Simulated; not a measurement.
## TaN/AlN/ZrN under bias

Wanted: I(V) for TaN/AlN/ZrN. The lower electrode is TaN rock salt(111), the upper one ZrN rock salt(111); the barrier is AlN zinc blende(111) (whole bilayers). In the first transport cell, after relaxation, the nearest pair of electrode and barrier is Ta–N at 2.06 Å, along the normal, at the lower face and N–Al at 1.87 Å, along the normal, at the upper one. All share a net of side 3.125 Å, which strains the lower electrode by +0.0 %, the upper one by -3.9 % and the barrier by +0.4 %, against typed lattice constants near PBE's. The first steps treat the bulk electrodes alone.

Program: an electronic-structure code. Level of theory: PBE DFT, plane waves, PAW files, in the first sound run; inputs show where later runs differ. Results are calculated unless marked as measured.

Report form: the programs' logs are mostly left out.

## (1) The structure

The structure is cubic, space group Fm-3m (No. 225). The conventional cell has a = 4.420 Å, b = 4.420 Å, c = 4.420 Å, α = 90.00°, β = 90.00°, γ = 90.00°. Nearest to Ta lie 6 N at 2.21 Å. Nearest to N lie 6 Ta at 2.21 Å. Farther neighbours and most contacts between anions are not listed.

## (2) Layer spacing of the electrode, electrode TaN rock salt(111)

The electrode is held to the junction's net and relaxed along the normal; its spacing is used for the ideal lead layers.

The input, input.yaml:

```yaml
crystal:
  lattice:
    - [3.125, 0.0, 0.0]
    - [-1.5625, 2.7063293868, 0.0]
    - [0.0, 0.0, 7.6563709557]
  atoms:
    - { symbol: Ta, position: [0.0, 0.0, 0.0] }
    - { symbol: "N", position: [0.3333333333, 0.6666666667, 0.1666666667] }
    - { symbol: Ta, position: [0.6666666667, 0.3333333333, 0.3333333333] }
    - { symbol: "N", position: [0.0, 0.0, 0.5] }
    - { symbol: Ta, position: [0.3333333333, 0.6666666667, 0.6666666667] }
    - { symbol: "N", position: [0.6666666667, 0.3333333333, 0.8333333333] }
kpoints:
  mp_grid: { grid: [12, 12, 4] }
scf:
  occupations: { method: fermi_dirac, width: 0.1 }
  max_iter: 150
hamiltonian:
  xc: pbe
relax:
  f_tol: 0.01
  max_steps: 40
  cell: { fix: [a, b, angles] }
```

Command:

```console
$ dft run input.yaml --threads 8 --pin off --max-ram 20480MiB --backend cpu --events-out ev --progress --plain --runs-dir out
```

It took 4 s on 8 threads of Arm Neoverse V2, shared host; peak memory 0.52 GiB; 28 s of CPU time.

Step by step:

```
step  energy less that of the first step (eV)  largest force component (eV/Å)  pressure (GPa)  volume (Å³)
   1                                   0.0000                          0.0000           -0.51        64.75
   2                                  -0.0011                          0.0000            0.60        64.54
   3                                  -0.0010                          0.0000            0.27        64.60
  4*                                  -0.0006                          0.0000            0.26        64.60
```

Relaxation steps marked * repeat the geometry before them on a plane-wave basis chosen anew for their cell, so energy and pressure can jump there.

The run keeps the 36 symmetry operations that it works with, so distortions that break them were not tested.

```
     cell as run  before  after  change
           a (Å)   3.125  3.125  -0.0 %
           b (Å)   3.125  3.125  -0.0 %
           c (Å)   7.656  7.638  -0.2 %
volume (Å³/atom)   10.79  10.77  -0.2 %
```

The relaxed structure:

```xyz
6
Lattice="3.1250 0.0000 0.0000 -1.5625 2.7063 0.0000 0.0000 0.0000 7.6383" Properties=species:S:1:pos:R:3 pbc="T T T"
Ta    0.0000    0.0000    0.0000
N     0.0000    1.8042    1.2731
Ta    1.5625    0.9021    2.5461
N     0.0000    0.0000    3.8192
Ta    0.0000    1.8042    5.0922
N     1.5625    0.9021    6.3653
```

This step gave:

- free energy: -30953.7976 eV
- Fermi energy: 21.40 eV
- pressure: 0.2623 GPa

The cell shrank by 0.2 % in volume.

## (3) The strained electrode, electrode ZrN rock salt(111)

System of this step: ZrN. It takes space group R-3m (No. 166, trigonal). Conventional cell: a = 3.125 Å, b = 3.125 Å, c = 8.186 Å, α = 90.00°, β = 90.00°, γ = 120.00°. Nearest to Zr lie 6 N at 2.26 Å. N has 6 Zr at 2.26 Å nearest. Farther neighbours and most contacts between anions are not listed.

input.yaml, the sections that differ from step 2:

```yaml
crystal:
  lattice:
    - [3.125, 0.0, 0.0]
    - [-1.5625, 2.7063293868, 0.0]
    - [0.0, 0.0, 8.1863785029]
  atoms:
    - { symbol: Zr, position: [0.0, 0.0, 0.0] }
    - { symbol: "N", position: [0.3333333333, 0.6666666667, 0.1666666667] }
    - { symbol: Zr, position: [0.6666666667, 0.3333333333, 0.3333333333] }
    - { symbol: "N", position: [0.0, 0.0, 0.5] }
    - { symbol: Zr, position: [0.3333333333, 0.6666666667, 0.6666666667] }
    - { symbol: "N", position: [0.6666666667, 0.3333333333, 0.8333333333] }
# kpoints, scf, hamiltonian, relax: as in step 2
```

The job ended after 3.5 s (8 threads; peak memory 0.53 GiB).

This run has no spin polarisation although its electron count is odd.

Step by step:

```
step  energy less that of the first step (eV)  largest force component (eV/Å)  pressure (GPa)  volume (Å³)
   1                                   0.0000                          0.0000           13.76        69.23
   2                                   0.0006                          0.0000           11.85        69.67
   3                                  -0.0007                          0.0000           12.70        69.47
  4*                                  -0.0013                          0.0000           12.71        69.47
```

Relaxation steps marked * repeat the geometry before them on a plane-wave basis chosen anew for their cell, so energy and pressure can jump there.

The run keeps the 36 symmetry operations that it works with, so distortions that break them were not tested.

```
conventional cell, symmetrised  before  after  change
                         a (Å)   3.125  3.125  -0.0 %
                         b (Å)   3.125  3.125  -0.0 %
                         c (Å)   8.186  8.215  +0.3 %
              volume (Å³/atom)   11.54  11.58  +0.3 %
```

Final coordinates:

```xyz
6
Lattice="3.1250 0.0000 0.0000 -1.5625 2.7063 0.0000 0.0000 0.0000 8.2146" Properties=species:S:1:pos:R:3 pbc="T T T"
Zr    0.0000    0.0000    0.0000
N     0.0000    1.8042    1.3691
Zr    1.5625    0.9021    2.7382
N     0.0000    0.0000    4.1073
Zr    0.0000    1.8042    5.4764
N     1.5625    0.9021    6.8455
```

Numbers from this step:

| Property | Result |
| --- | --- |
| free energy | -13713.6520 eV |
| Fermi energy | 18.38 eV |
| pressure | 12.71 GPa |

## (4) Relaxation

System of this step: TaN/AlN/ZrN. The cell holds 14 atoms: 7 N, 2 Ta, 3 Al and 2 Zr. Its edges and angles: a = 3.125 Å, b = 3.125 Å, c = 34.049 Å, α = 90.0°, β = 90.0°, γ = 120.0°. Vacuum lies along c.

Tunnelling depends exponentially on distance, so the interfaces are relaxed first. A short slab in vacuum serves: only the barrier and the layers next to it are taken over, and later cells can add or drop layers in the barrier's middle. The dipole correction removes the field that unlike faces would set up across the vacuum.

The input, input.yaml:

```yaml
crystal:
  lattice:
    - [3.125, 0.0, 0.0]
    - [-1.5625, 2.7063293868, 0.0]
    - [0.0, 0.0, 34.0494856505]
  atoms:
    - { symbol: "N", position: [0.0, 0.0, 0.2349521541] }
    - { symbol: Ta, position: [0.33333333, 0.66666667, 0.2724288385] }
    - { symbol: "N", position: [0.66666667, 0.33333333, 0.3099055228] }
    - { symbol: Ta, position: [0.0, 0.0, 0.3473822072] }
    - { symbol: "N", position: [0.0, 0.0, 0.4196299945] }
    - { symbol: Al, position: [0.33333333, 0.66666667, 0.4382242089] }
    - { symbol: "N", position: [0.33333333, 0.66666667, 0.4940068521] }
    - { symbol: Al, position: [0.66666667, 0.33333333, 0.5126010664] }
    - { symbol: "N", position: [0.66666667, 0.33333333, 0.5683837096] }
    - { symbol: Al, position: [0.0, 0.0, 0.586977924] }
    - { symbol: "N", position: [0.0, 0.0, 0.6448348919] }
    - { symbol: Zr, position: [0.33333333, 0.66666667, 0.6849058766] }
    - { symbol: "N", position: [0.66666667, 0.33333333, 0.7249768612] }
    - { symbol: Zr, position: [0.0, 0.0, 0.7650478459] }
kpoints:
  mp_grid: { grid: [8, 8, 1] }
scf:
  occupations: { method: fermi_dirac, width: 0.1 }
  max_iter: 150
hamiltonian:
  xc: pbe
efield:
  axis: 3
  dipole_correction: true
relax:
  f_tol: 0.04
  max_steps: 60
output:
  forces: true
```

Run time: 14 s. Hardware: 8 threads; peak memory 1 GiB.

Relaxation path:

```
step  energy less that of the first step (eV)  largest force component (eV/Å)
   1                                   0.0000                          4.9778
   2                                  -1.6647                          1.3919
   3                                  -2.0223                          0.6653
   4                                  -2.1664                          0.2365
   5                                  -2.1642                          0.5158
   6                                  -2.1771                          0.0821
   7                                  -2.1788                          0.0141
```

Relaxation step 5 was tried and not accepted.

The run keeps the 6 symmetry operations that it works with, so distortions that break them were not tested.

The atoms that moved most (Å):

```
atom     dx     dy      dz  length
  N1  0.000  0.000   0.606   0.606
 Ta4  0.000  0.000   0.375   0.375
Zr12  0.000  0.000  -0.366   0.366
Zr14  0.000  0.000  -0.363   0.363
 N13  0.000  0.000  -0.341   0.341
  N3  0.000  0.000   0.293   0.293
 Ta2  0.000  0.000   0.240   0.240
 N11  0.000  0.000  -0.142   0.142
```

This step gave:

| Quantity | Value |
| --- | --- |
| free energy | -32547.8056 eV |
| Fermi energy | 5.514 eV |

The largest force component on a free atom ends at 0.014 eV/Å. At one or more of this run's solves the program warned of density in the dipole ramp over its bound, where dipole, forces and levels can be off.

[end of part 1 of 3]

[Logs are printed without paths, hosts, clocks, repeated set-up lines and the standing remarks that a program may print on its own settings, such as how far it seeks lower states.]

[Hosts, paths, dates, database ids (printed as entryN), source tags and the programs' standing remarks are cut or masked in the printed files.]
